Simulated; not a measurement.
# Calculated records

## A hypothetical structure for MnBe4Fe

Symmetry: F-43m, No. 216, cubic system. The conventional cell has a = 5.847 Å, b = 5.847 Å, c = 5.847 Å, α = 90.00°, β = 90.00°, γ = 90.00°. Nearest to Fe lie 12 Be at 2.42 Å and 4 Mn at 2.53 Å. Nearest to Mn lie 12 Be at 2.42 Å and 4 Fe at 2.53 Å. Nearest to Be lie 6 Be at 2.06 to 2.07 Å and 3 Fe at 2.42 Å and 3 Mn at 2.42 Å. Farther neighbours are not listed.

```xyz
6
Lattice="0.0000 2.9233 2.9233 2.9233 0.0000 2.9233 2.9233 2.9233 0.0000" Properties=species:S:1:pos:R:3 pbc="T T T"
Fe    1.4617    1.4617    1.4617
Mn    0.0000    0.0000    0.0000
Be    3.6534    2.1933    2.1933
Be    3.6534    3.6534    3.6534
Be    2.1933    2.1933    3.6534
Be    2.1933    3.6534    2.1933
```

```
method               : DFT, PBEsol, plane-wave PAW, files of the set soft_1, scalar-relativistic, ferromagnetic start, cell and ions relaxed at zero pressure; PAW set soft_1 (and 1 further level or step)
program              : unnamed code
settings of one run  : cutoff 420 eV, 8×8×8 k-mesh, Fermi-Dirac occupations, smearing width 0.05 eV, collinear spin, PAW set soft 1, starting moments 3 4 0 0 0 0 μB
cost                 : 2 runs, 17 s in all on 4 threads of INTEL XEON PLATINUM 8581C at 2.10GHz (Emerald Rapids), shared host (the runs of this entry)
notes                : The run is spin-polarised, with a total moment of 2.93 μB a cell (absolute 3.49). Bands cross the Fermi level, so it is a metal or semimetal at this level.
space group, relaxed : F-43m
conventional cell    : a = 5.847, b = 5.847, c = 5.847 Å; α = 90.0°, β = 90.0°, γ = 90.0°
volume per atom      : 8.33 Å³ (guess 8.84)
total moment         : 2.93 μB in the cell of 6 atoms
```

MnBe4Fe relaxes to F-43m with a = 5.847, b = 5.847 and c = 5.847 Å. The guessed volume was 6 % too large.

[Logs are printed without paths, hosts, clocks, repeated set-up lines and the standing remarks that a program may print on its own settings, such as how far it seeks lower states.]

[Hosts, paths, dates, database ids (printed as entryN), source tags and the programs' standing remarks are cut or masked in the printed files.]
